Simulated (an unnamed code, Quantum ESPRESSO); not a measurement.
# W (Im-3m): electron–phonon coupling with Quantum ESPRESSO

Aim: mode couplings and λ of W (Im-3m) by double-delta sums in Quantum ESPRESSO.

Method: DFT PBE, scalar-relativistic, plane waves, PAW; PAW set soft_1, in the first sound run; inputs show where later runs differ, in the unnamed code and Quantum ESPRESSO 7.5.

## (1) The structure

It takes space group Im-3m (No. 229, cubic). The conventional cell has a = 3.165 Å, b = 3.165 Å, c = 3.165 Å, α = 90.00°, β = 90.00°, γ = 90.00°. Nearest to W lie 8 W at 2.74 Å.

## (2) Relaxation

The structure is brought to rest under this functional.

Contents of input.yaml:

```yaml
crystal:
  lattice:
    - [-1.582345, 1.582345, 1.582345]
    - [1.582345, -1.582345, 1.582345]
    - [1.582345, 1.582345, -1.582345]
  atoms:
    - { symbol: W, position: [0.0, 0.0, 0.0] }
kpoints:
  mp_grid: { grid: [14, 14, 14] }
hamiltonian:
  xc: pbe
  pseudopotentials: { kind: paw, paw: { folder: soft_1 } }
scf:
  occupations: { method: gaussian, width: 0.1 }
output:
  forces: true
  stress: true
  eigenvalues: true
relax:
  adjacent_minimum: "off"
  f_tol: 0.005
  max_steps: 80
  cell: { stress_tol: 0.05 }
```

Command:

```
dft run input.yaml --threads 4 --pin off --max-ram 12288MiB --backend cpu --events-out ev --progress --plain --runs-dir out
```

Numbers of over 12 decimals in the logs are rounded to 6 here.

What it wrote:

```text
[the first part of the log is left out]
  E_local      = -554.502362  (includes V_loc(G=0)·N_el)
  E_nonlocal   = -25.537382
  E_hartree    = 230.881039
  E_xc         = -267.418813
  E_vxc        = -230.968383  (∫ρ·V_xc dr)
  E_paw        = -8577.756749  (= ΣΔE_a)
  E_vpaw       = -162.367890  (= ΣTr[D̂ρ^β])
  E_aug_tail   = 0.000148  (compensation charges beyond the density's cutoff)
  E_ewald      = -1612.252977
  E_smearing   = -0.003710  (= −TS)
  E_closure    = 0.000000  (closes the sum)
  Σ components = -10385.915295   (vs F -10385.915295, Δ=0.00e0)
--- Forces (eV/Å), atoms counted from 1 ---
  atom   1  W     -0.00000000    -0.00000000     0.00000000
  max |Σ_I F_I| component: 8.01e-32 eV/Å
--- Stress (GPa, compression-positive) ---
       -0.009884      -0.000000       0.000000
       -0.000000      -0.009884       0.000000
       -0.000000      -0.000000      -0.009884
  P = ⅓ Tr σ = -0.0099 GPa (-0.099 kbar)
--- Band table (eV; the first three rows and the last of 104) ---
  k-point 0: bands = ["-52.2365", "-15.8311", "-15.8311", "-15.8311", "12.4026", "20.7233", "20.7233", "20.7233", "24.1404", "24.1404", "36.3976"]
  k-point 1: bands = ["-52.2304", "-15.8958", "-15.8514", "-15.8314", "12.6437", "20.5789", "20.6894", "20.9565", "23.9169", "24.1435", "36.5970"]
  k-point 2: bands = ["-52.2133", "-16.0743", "-15.9078", "-15.8322", "13.3227", "20.1990", "20.5256", "21.6434", "23.5381", "24.1702", "37.0112"]
  k-point 103: bands = ["-52.0206", "-16.6826", "-16.6826", "-16.6826", "16.2492", "16.2492", "26.9539", "26.9539", "26.9539", "30.0267", "30.0267"]
--- Relaxed structure (4 steps of the walk, 3 accepted, 1 SCFs on fresh bases) ---
  F+E_penalty+E_count = -10385.91529478 eV   max|allowed force component| = 0.000e0 eV/Å   (the final SCF, on the basis selected at the relaxed cell)
  cell:  # Å, volume = 16.1597 Å³
    - [-1.592666, 1.592666, 1.592666]
    - [1.592666, -1.592666, 1.592666]
    - [1.592666, 1.592666, -1.592666]
  atoms:
    - { symbol: W, position: [0.0, 0.0, 0.0] }
```

The job ended after 1.4 s (4 threads of Intel Xeon Platinum 8559C (Emerald Rapids), shared host; peak memory 0.35 GiB).

The steps of the relaxation:

| step | energy less that of the first step (eV) | largest force component (eV/Å) | pressure (GPa) | volume (Å³) |
| --- | --- | --- | --- | --- |
| 1 | 0.0000 | 0.0000 | 6.12 | 15.85 |
| 2 | 0.0346 | 0.0000 | -14.17 | 17.02 |
| 3 | -0.0056 | 0.0000 | -0.46 | 16.18 |
| 4 | -0.0057 | 0.0000 | -0.01 | 16.16 |
| 5 | -0.0059 | 0.0000 | -0.01 | 16.16 |

The log counts 1 steps on a newly chosen plane-wave basis, not all of them marked here; energy and pressure can jump at such steps. Relaxation step 2 was tried and not accepted.

| conventional cell, symmetrised | before | after | change |
| --- | --- | --- | --- |
| a (Å) | 3.165 | 3.185 | +0.7 % |
| b (Å) | 3.165 | 3.185 | +0.7 % |
| c (Å) | 3.165 | 3.185 | +0.7 % |
| volume (Å³/atom) | 15.85 | 16.16 | +2.0 % |

Final coordinates:

```cif
data_structure
_symmetry_space_group_name_H-M 'P 1'
_symmetry_Int_Tables_number 1
_cell_length_a 2.7586
_cell_length_b 2.7586
_cell_length_c 2.7586
_cell_angle_alpha 109.471
_cell_angle_beta 109.471
_cell_angle_gamma 109.471
_cell_volume 16.16
loop_
_atom_site_label
_atom_site_type_symbol
_atom_site_fract_x
_atom_site_fract_y
_atom_site_fract_z
_atom_site_occupancy
W1 W 0.00000 0.00000 0.00000 1
```

This step gave:

```
pressure          : -0.009884 GPa
volume per atom   : 16.16 Å³/atom
metallic on mesh  : yes
gap on the k-mesh : 0 eV
```

The largest force is now zero by symmetry and the largest stress component 0.0099 GPa.

## (3) Second program, ground state

ph.x needs a tightly converged ground state on the same k mesh; the cell is that of the step before.

This step: DFT PBE, scalar-relativistic, plane waves, GBRV ultrasoft pseudopotentials (Quantum ESPRESSO 7.5).

Contents of pw.in:

```
&CONTROL
  calculation = 'scf'
  prefix      = 'x'
  outdir      = './tmp'
  pseudo_dir  = './pseudo'
  tprnfor     = .true.
  tstress     = .true.
/
&SYSTEM
  ibrav       = 0
  nat         = 1
  ntyp        = 1
  ecutwfc     = 45.0
  ecutrho     = 360.0
  occupations = 'smearing'
  smearing    = 'fd'
  degauss     = 0.00734986
  nbnd        = 14
/
&ELECTRONS
  conv_thr    = 1.0d-11
  mixing_beta = 0.5
/
ATOMIC_SPECIES
 W     183.8400  W.upf
CELL_PARAMETERS angstrom
    -1.592665629    1.592665629    1.592665629
     1.592665629   -1.592665629    1.592665629
     1.592665629    1.592665629   -1.592665629
ATOMIC_POSITIONS crystal
 W      0.000000000   0.000000000   0.000000000
K_POINTS automatic
 12 12 12 0 0 0
```

Command:

```
OMP_NUM_THREADS=1 mpirun -n 4 pw.x -nk 4 -in pw.in > pw.x.log
```

What it wrote:

```text
Program PWSCF v.7.5

     This program is part of the open-source Quantum ESPRESSO suite
     for quantum simulation of materials; please cite
         "P. Giannozzi et al., J. Phys.:Condens. Matter 21 395502 (2009);
         "P. Giannozzi et al., J. Phys.:Condens. Matter 29 465901 (2017);
         "P. Giannozzi et al., J. Chem. Phys. 152 154105 (2020);
     in publications or presentations arising from this work. More details at

     Message from routine setup:
     using ibrav=0 with symmetry is DISCOURAGED, use correct ibrav instead

     G-vector sticks info
     --------------------
     sticks:   dense  smooth     PW     G-vecs:    dense   smooth      PW
     Sum         735     367    151                12623     4417    1157

     Using Slab Decomposition

     bravais-lattice index     =            0
     lattice parameter (alat)  =       5.2130  a.u.
     unit-cell volume          =     109.0512 (a.u.)^3
     number of atoms/cell      =            1
     number of atomic types    =            1
     number of electrons       =        14.00
     number of Kohn-Sham states=           14
     kinetic-energy cutoff     =      45.0000  Ry
     charge density cutoff     =     360.0000  Ry
     scf convergence threshold =      1.0E-11
     mixing beta               =       0.5000
     number of iterations used =            8  plain     mixing
     Exchange-correlation= SLA  PW   PBE  PBE
                           (   1   4   3   4   0   0   0)

     celldm(1)=   5.212957  celldm(2)=   0.000000  celldm(3)=   0.000000
     celldm(4)=   0.000000  celldm(5)=   0.000000  celldm(6)=   0.000000

     crystal axes: (cart. coord. in units of alat)
               a(1) = (  -0.577350   0.577350   0.577350 )
               a(2) = (   0.577350  -0.577350   0.577350 )
               a(3) = (   0.577350   0.577350  -0.577350 )

     reciprocal axes: (cart. coord. in units 2 pi/alat)
               b(1) = ( -0.000000  0.866025  0.866025 )
               b(2) = (  0.866025 -0.000000  0.866025 )
               b(3) = (  0.866025  0.866025  0.000000 )

     PseudoPot. # 1 for W  read from file:
     ./pseudo/W.upf
     Pseudo is Ultrasoft + core correction, Zval = 14.0
     Using radial grid of  923 points,  8 beta functions with:
                l(1) =   0
                l(2) =   0
                l(3) =   0
                l(4) =   1
                l(5) =   1
                l(6) =   2
                l(7) =   2
                l(8) =   3
     Q(r) pseudized with  6 coefficients,  rinner =    1.350   1.350   1.350
                                                       1.350   1.350   1.350
                                                       1.350

     atomic species   valence    mass     pseudopotential
     W                14.00   183.84000     W ( 1.00)

     48 Sym. Ops., with inversion, found

   Cartesian axes

     site n.     atom                  positions (alat units)
         1        W      tau(   1) = (   0.0000000   0.0000000   0.0000000  )

     number of k points=    72  Fermi-Dirac smearing, width (Ry)=  0.0073
                       cart. coord. in units 2pi/alat
        k(    1) = (   0.0000000   0.0000000   0.0000000), wk =   0.0011574
        k(    2) = (   0.0721688   0.0721688   0.0000000), wk =   0.0138889
        k(    3) = (   0.1443376   0.1443376   0.0000000), wk =   0.0138889
        k(    4) = (   0.2165064   0.2165064   0.0000000), wk =   0.0138889
        k(    5) = (   0.2886751   0.2886751   0.0000000), wk =   0.0138889
        k(    6) = (   0.3608439   0.3608439   0.0000000), wk =   0.0138889
        k(    7) = (  -0.4330127  -0.4330127   0.0000000), wk =   0.0069444
        k(    8) = (   0.1443376   0.0721688   0.0721688), wk =   0.0277778
        k(    9) = (   0.2165064   0.1443376   0.0721688), wk =   0.0555556
        k(   10) = (   0.2886751   0.2165064   0.0721688), wk =   0.0555556
        k(   11) = (   0.3608439   0.2886751   0.0721688), wk =   0.0555556
        k(   12) = (   0.4330127   0.3608439   0.0721688), wk =   0.0555556
        k(   13) = (   0.2886751   0.1443376   0.1443376), wk =   0.0277778
        k(   14) = (   0.3608439   0.2165064   0.1443376), wk =   0.0555556
        k(   15) = (   0.4330127   0.2886751   0.1443376), wk =   0.0555556
        k(   16) = (   0.5051815   0.3608439   0.1443376), wk =   0.0277778
[...]
k(   65) = (  -0.7216878  -0.1443376  -0.1443376), wk =   0.0092593
        k(   66) = (  -0.0000000  -0.0000000   0.5773503), wk =   0.0069444
        k(   67) = (   0.0000000  -0.0721688   0.6495191), wk =   0.0277778
        k(   68) = (  -0.8660254  -0.1443376  -0.1443376), wk =   0.0138889
        k(   69) = (  -0.7938566  -0.0721688  -0.1443376), wk =   0.0277778
        k(   70) = (   0.0000000   0.0000000   0.7216878), wk =   0.0069444
        k(   71) = (  -0.8660254  -0.0721688  -0.0721688), wk =   0.0138889
        k(   72) = (  -0.8660254  -0.8660254  -0.8660254), wk =   0.0011574

     Dense  grid:    12623 G-vectors     FFT dimensions: (  32,  32,  32)

     Smooth grid:     4417 G-vectors     FFT dimensions: (  24,  24,  24)

     Initial potential from superposition of free atoms

     starting charge      13.8997, renormalised to      14.0000

     negative rho (up, down):  6.437E-02 0.000E+00
     Starting wfcs are   13 randomized atomic wfcs +    1 random wfcs

     Self-consistent Calculation

     iteration #  1     ecut=    45.00 Ry     beta= 0.50
     Davidson diagonalization with overlap
     ethr =  1.00E-02,  avg # of iterations =  3.9

     Threshold (ethr) on eigenvalues was too large:
     Diagonalizing with lowered threshold

     Davidson diagonalization with overlap
     ethr =  4.14E-04,  avg # of iterations =  1.2

     negative rho (up, down):  6.579E-02 0.000E+00

     total energy              =    -159.13538704 Ry
     estimated scf accuracy    <       0.05858174 Ry

     iteration #  2     ecut=    45.00 Ry     beta= 0.50
     Davidson diagonalization with overlap
     ethr =  4.18E-04,  avg # of iterations =  1.8

     negative rho (up, down):  6.744E-02 0.000E+00

     total energy              =    -159.14147766 Ry
     estimated scf accuracy    <       0.00323722 Ry

     iteration #  3     ecut=    45.00 Ry     beta= 0.50
     Davidson diagonalization with overlap
     ethr =  2.31E-05,  avg # of iterations =  1.8

     negative rho (up, down):  6.837E-02 0.000E+00

     total energy              =    -159.14182129 Ry
     estimated scf accuracy    <       0.00029551 Ry

[...]
k =-0.4330-0.4330 0.0000 (   546 PWs)   bands (ev):

   -51.9076 -16.8295 -16.0164 -15.6285  16.0335  18.7090  22.7968  24.2812
    25.2403  28.1709  32.9481  33.6085  38.6603  44.0790

          k = 0.1443 0.0722 0.0722 (   563 PWs)   bands (ev):

   -52.0073 -15.8706 -15.6798 -15.6444  13.5879  20.5385  20.6575  21.9766
    23.6993  24.5029  37.3658  38.1724  38.4747  43.9412

          k = 0.2165 0.1443 0.0722 (   565 PWs)   bands (ev):

   -51.9807 -16.1296 -15.7689 -15.6541  14.6569  20.0085  20.2826  23.2185
    23.4837  24.6998  37.6098  38.7840  39.7384  43.2281

          k = 0.2887 0.2165 0.0722 (   560 PWs)   bands (ev):

   -51.9499 -16.4144 -15.8812 -15.6576  15.7510  19.4471  20.1568  23.6990
    24.9017  24.9635  36.1775  37.5069  41.6183  42.7165

          k = 0.3608 0.2887 0.0722 (   560 PWs)   bands (ev):

   -51.9232 -16.6524 -15.9786 -15.6601  16.2515  19.0229  20.8981  24.1214
    25.1372  26.8431  34.4184  35.3479  40.4057  44.1805

          k = 0.4330 0.3608 0.0722 (   554 PWs)   bands (ev):

   -51.9076 -16.7862 -16.0340 -15.6615  16.2786  18.7979  22.0123  24.2156
    25.4392  28.3173  32.8588  34.2111  38.6771  44.2559

          k = 0.2887 0.1443 0.1443 (   560 PWs)   bands (ev):

   -51.9541 -16.3517 -15.8547 -15.6964  15.7646  19.6390  19.8014  23.3869
    24.8177  25.0594  36.7954  38.3988  40.4925  41.6393

          k = 0.3608 0.2165 0.1443 (   558 PWs)   bands (ev):

   -51.9273 -16.5488 -15.9826 -15.7154  16.6812  19.1961  19.9117  23.6853
    25.1946  26.8292  34.8596  37.2132  39.5814  41.8960

          k = 0.4330 0.2887 0.1443 (   554 PWs)   bands (ev):

   -51.9077 -16.6815 -16.0897 -15.7231  16.9190  18.9725  20.6886  24.0619
    25.3570  28.7583  32.8090  35.6192  38.4270  43.6347

          k = 0.5052 0.3608 0.1443 (   550 PWs)   bands (ev):

   -51.9004 -16.7279 -16.1306 -15.7252  16.9013  18.9021  21.2055  24.0989
    25.6269  29.7164  31.7117  35.0063  37.9462  43.9896

          k = 0.4330 0.2165 0.2165 (   553 PWs)   bands (ev):

[...]
k =-0.0000-0.0000 0.1443 (   567 PWs)   bands (ev):

[...]
k = 0.0000-0.0722 0.2165 (   572 PWs)   bands (ev):

[...]
k = 0.0000-0.1443 0.2887 (   566 PWs)   bands (ev):

[...]
k = 0.0722-0.0722 0.2887 (   565 PWs)   bands (ev):

[...]
k =-0.0000-0.2165 0.3608 (   557 PWs)   bands (ev):

[...]
k = 0.0722-0.1443 0.3608 (   564 PWs)   bands (ev):

[...]
k = 0.0000-0.2887 0.4330 (   551 PWs)   bands (ev):

[...]
k = 0.0722-0.2165 0.4330 (   555 PWs)   bands (ev):

[...]
k = 0.1443-0.1443 0.4330 (   560 PWs)   bands (ev):

[...]
k =-0.8660-0.3608-0.3608 (   548 PWs)   bands (ev):

[...]
k =-0.7939-0.2887-0.3608 (   555 PWs)   bands (ev):

[...]
k =-0.7217-0.2165-0.3608 (   558 PWs)   bands (ev):

[...]
k =-0.7217-0.2887-0.2887 (   558 PWs)   bands (ev):

[...]
k =-0.6495-0.2165-0.2887 (   561 PWs)   bands (ev):

[...]
k = 0.2887 0.2887 0.2887 (   559 PWs)   bands (ev):

[...]
k = 0.3608 0.3608 0.2887 (   551 PWs)   bands (ev):

[...]
k = 0.4330 0.4330 0.2887 (   552 PWs)   bands (ev):

[...]
k = 0.0000 0.0000 0.2887 (   555 PWs)   bands (ev):

[...]
k = 0.4330 0.3608 0.3608 (   542 PWs)   bands (ev):

[...]
k = 0.0000-0.0722 0.3608 (   562 PWs)   bands (ev):

[...]
k =-0.0000-0.1443 0.4330 (   561 PWs)   bands (ev):

[...]
k = 0.0722-0.0722 0.4330 (   562 PWs)   bands (ev):

[...]
k = 0.0000-0.2165 0.5052 (   556 PWs)   bands (ev):

[...]
k = 0.0722-0.1443 0.5052 (   557 PWs)   bands (ev):

[...]
k =-0.8660-0.2887-0.2887 (   562 PWs)   bands (ev):

[...]
k =-0.7939-0.2165-0.2887 (   554 PWs)   bands (ev):

[...]
k =-0.7217-0.1443-0.2887 (   555 PWs)   bands (ev):

[...]
k =-0.7217-0.2165-0.2165 (   555 PWs)   bands (ev):

[...]
k = 0.4330 0.4330 0.4330 (   544 PWs)   bands (ev):

[...]
k = 0.0000 0.0000 0.4330 (   570 PWs)   bands (ev):

[...]
k =-0.0000-0.0722 0.5052 (   554 PWs)   bands (ev):

[...]
k = 0.0000-0.1443 0.5774 (   557 PWs)   bands (ev):

[...]
k = 0.0722-0.0722 0.5774 (   558 PWs)   bands (ev):

[...]
k =-0.8660-0.2165-0.2165 (   552 PWs)   bands (ev):

[...]
k =-0.7939-0.1443-0.2165 (   550 PWs)   bands (ev):

[...]
k =-0.7217-0.1443-0.1443 (   541 PWs)   bands (ev):

   -51.8477 -16.4977 -16.4977 -16.1117  17.6984  17.6984  21.2919  25.5742
[...]
k =-0.0000-0.0000 0.5774 (   558 PWs)   bands (ev):

   -51.8640 -16.4241 -16.2537 -16.2537  17.7594  17.8640  23.0814  23.0814
[...]
k = 0.0000-0.0722 0.6495 (   550 PWs)   bands (ev):

   -51.8456 -16.5133 -16.3316 -16.2771  17.3438  17.5592  23.4825  23.6223
[...]
k =-0.8660-0.1443-0.1443 (   546 PWs)   bands (ev):

   -51.8389 -16.5618 -16.3597 -16.2689  17.1618  17.4568  23.5022  23.6782
    27.4390  29.9606  31.5716  33.8526  41.2360  43.2148

          k =-0.7939-0.0722-0.1443 (   547 PWs)   bands (ev):

   -51.8336 -16.5140 -16.4347 -16.2933  17.0663  17.1858  23.4900  25.3489
    26.6598  29.8917  32.2449  32.8461  40.8752  43.8082

          k = 0.0000 0.0000 0.7217 (   542 PWs)   bands (ev):

   -51.8284 -16.4674 -16.4112 -16.4112  16.8497  16.9894  25.2630  25.2630
    26.5961  28.4499  32.9382  32.9382  39.5647  44.0548

          k =-0.8660-0.0722-0.0722 (   550 PWs)   bands (ev):

   -51.8221 -16.4948 -16.4406 -16.4160  16.6941  16.7468  25.7246  25.8360
    27.2730  30.2162  30.8929  31.7271  39.1757  44.3326

          k =-0.8660-0.8660-0.8660 (   586 PWs)   bands (ev):

   -51.8159 -16.4710 -16.4710 -16.4710  16.5038  16.5038  27.2128  27.2128
    27.2128  30.2673  30.2673  30.2673  37.9387  44.9065

     the Fermi energy is    22.1030 ev

!    total energy              =    -159.14183726 Ry
     estimated scf accuracy    <          3.3E-12 Ry
     smearing contrib. (-TS)   =      -0.00116358 Ry
     internal energy E=F+TS    =    -159.14067368 Ry

     The total energy is F=E-TS. E is the sum of the following terms:
     one-electron contribution =     -15.31880637 Ry
     hartree contribution      =      15.91323382 Ry
     xc contribution           =     -41.23669292 Ry
     ewald contribution        =    -118.49840821 Ry

     convergence has been achieved in   9 iterations

     negative rho (up, down):  6.811E-02 0.000E+00

     Forces acting on atoms (cartesian axes, Ry/au):

     atom    1 type  1   force =     0.00000000    0.00000000    0.00000000

     Total force =     0.000000     Total SCF correction =     0.000000

     Computing stress (Cartesian axis) and pressure

     negative rho (up, down):  6.811E-02 0.000E+00
          total   stress  (Ry/bohr**3)                   (kbar)     P=      -20.97
  -0.00014254   0.00000000   0.00000000          -20.97        0.00        0.00
   0.00000000  -0.00014254   0.00000000            0.00      -20.97        0.00
   0.00000000   0.00000000  -0.00014254            0.00        0.00      -20.97

     Writing all to output data dir ./tmp/x.save/ :
     XML data file, charge density, pseudopotentials, collected wavefunctions

   JOB DONE.
```

Numbers from this step:

| Quantity | Value |
| --- | --- |
| pressure | -2.097 GPa |

With these potentials, mesh and smearing the cell is at -2.1 GPa, so it is not at its own rest, or the cutoff leaves a Pulay stress.

(Continued in part 2 of 5.)

[Logs are printed without paths, hosts, clocks, repeated set-up lines and the standing remarks that a program may print on its own settings, such as how far it seeks lower states.]

[Hosts, paths, dates, database ids (printed as entryN), source tags and the programs' standing remarks are cut or masked in the printed files.]
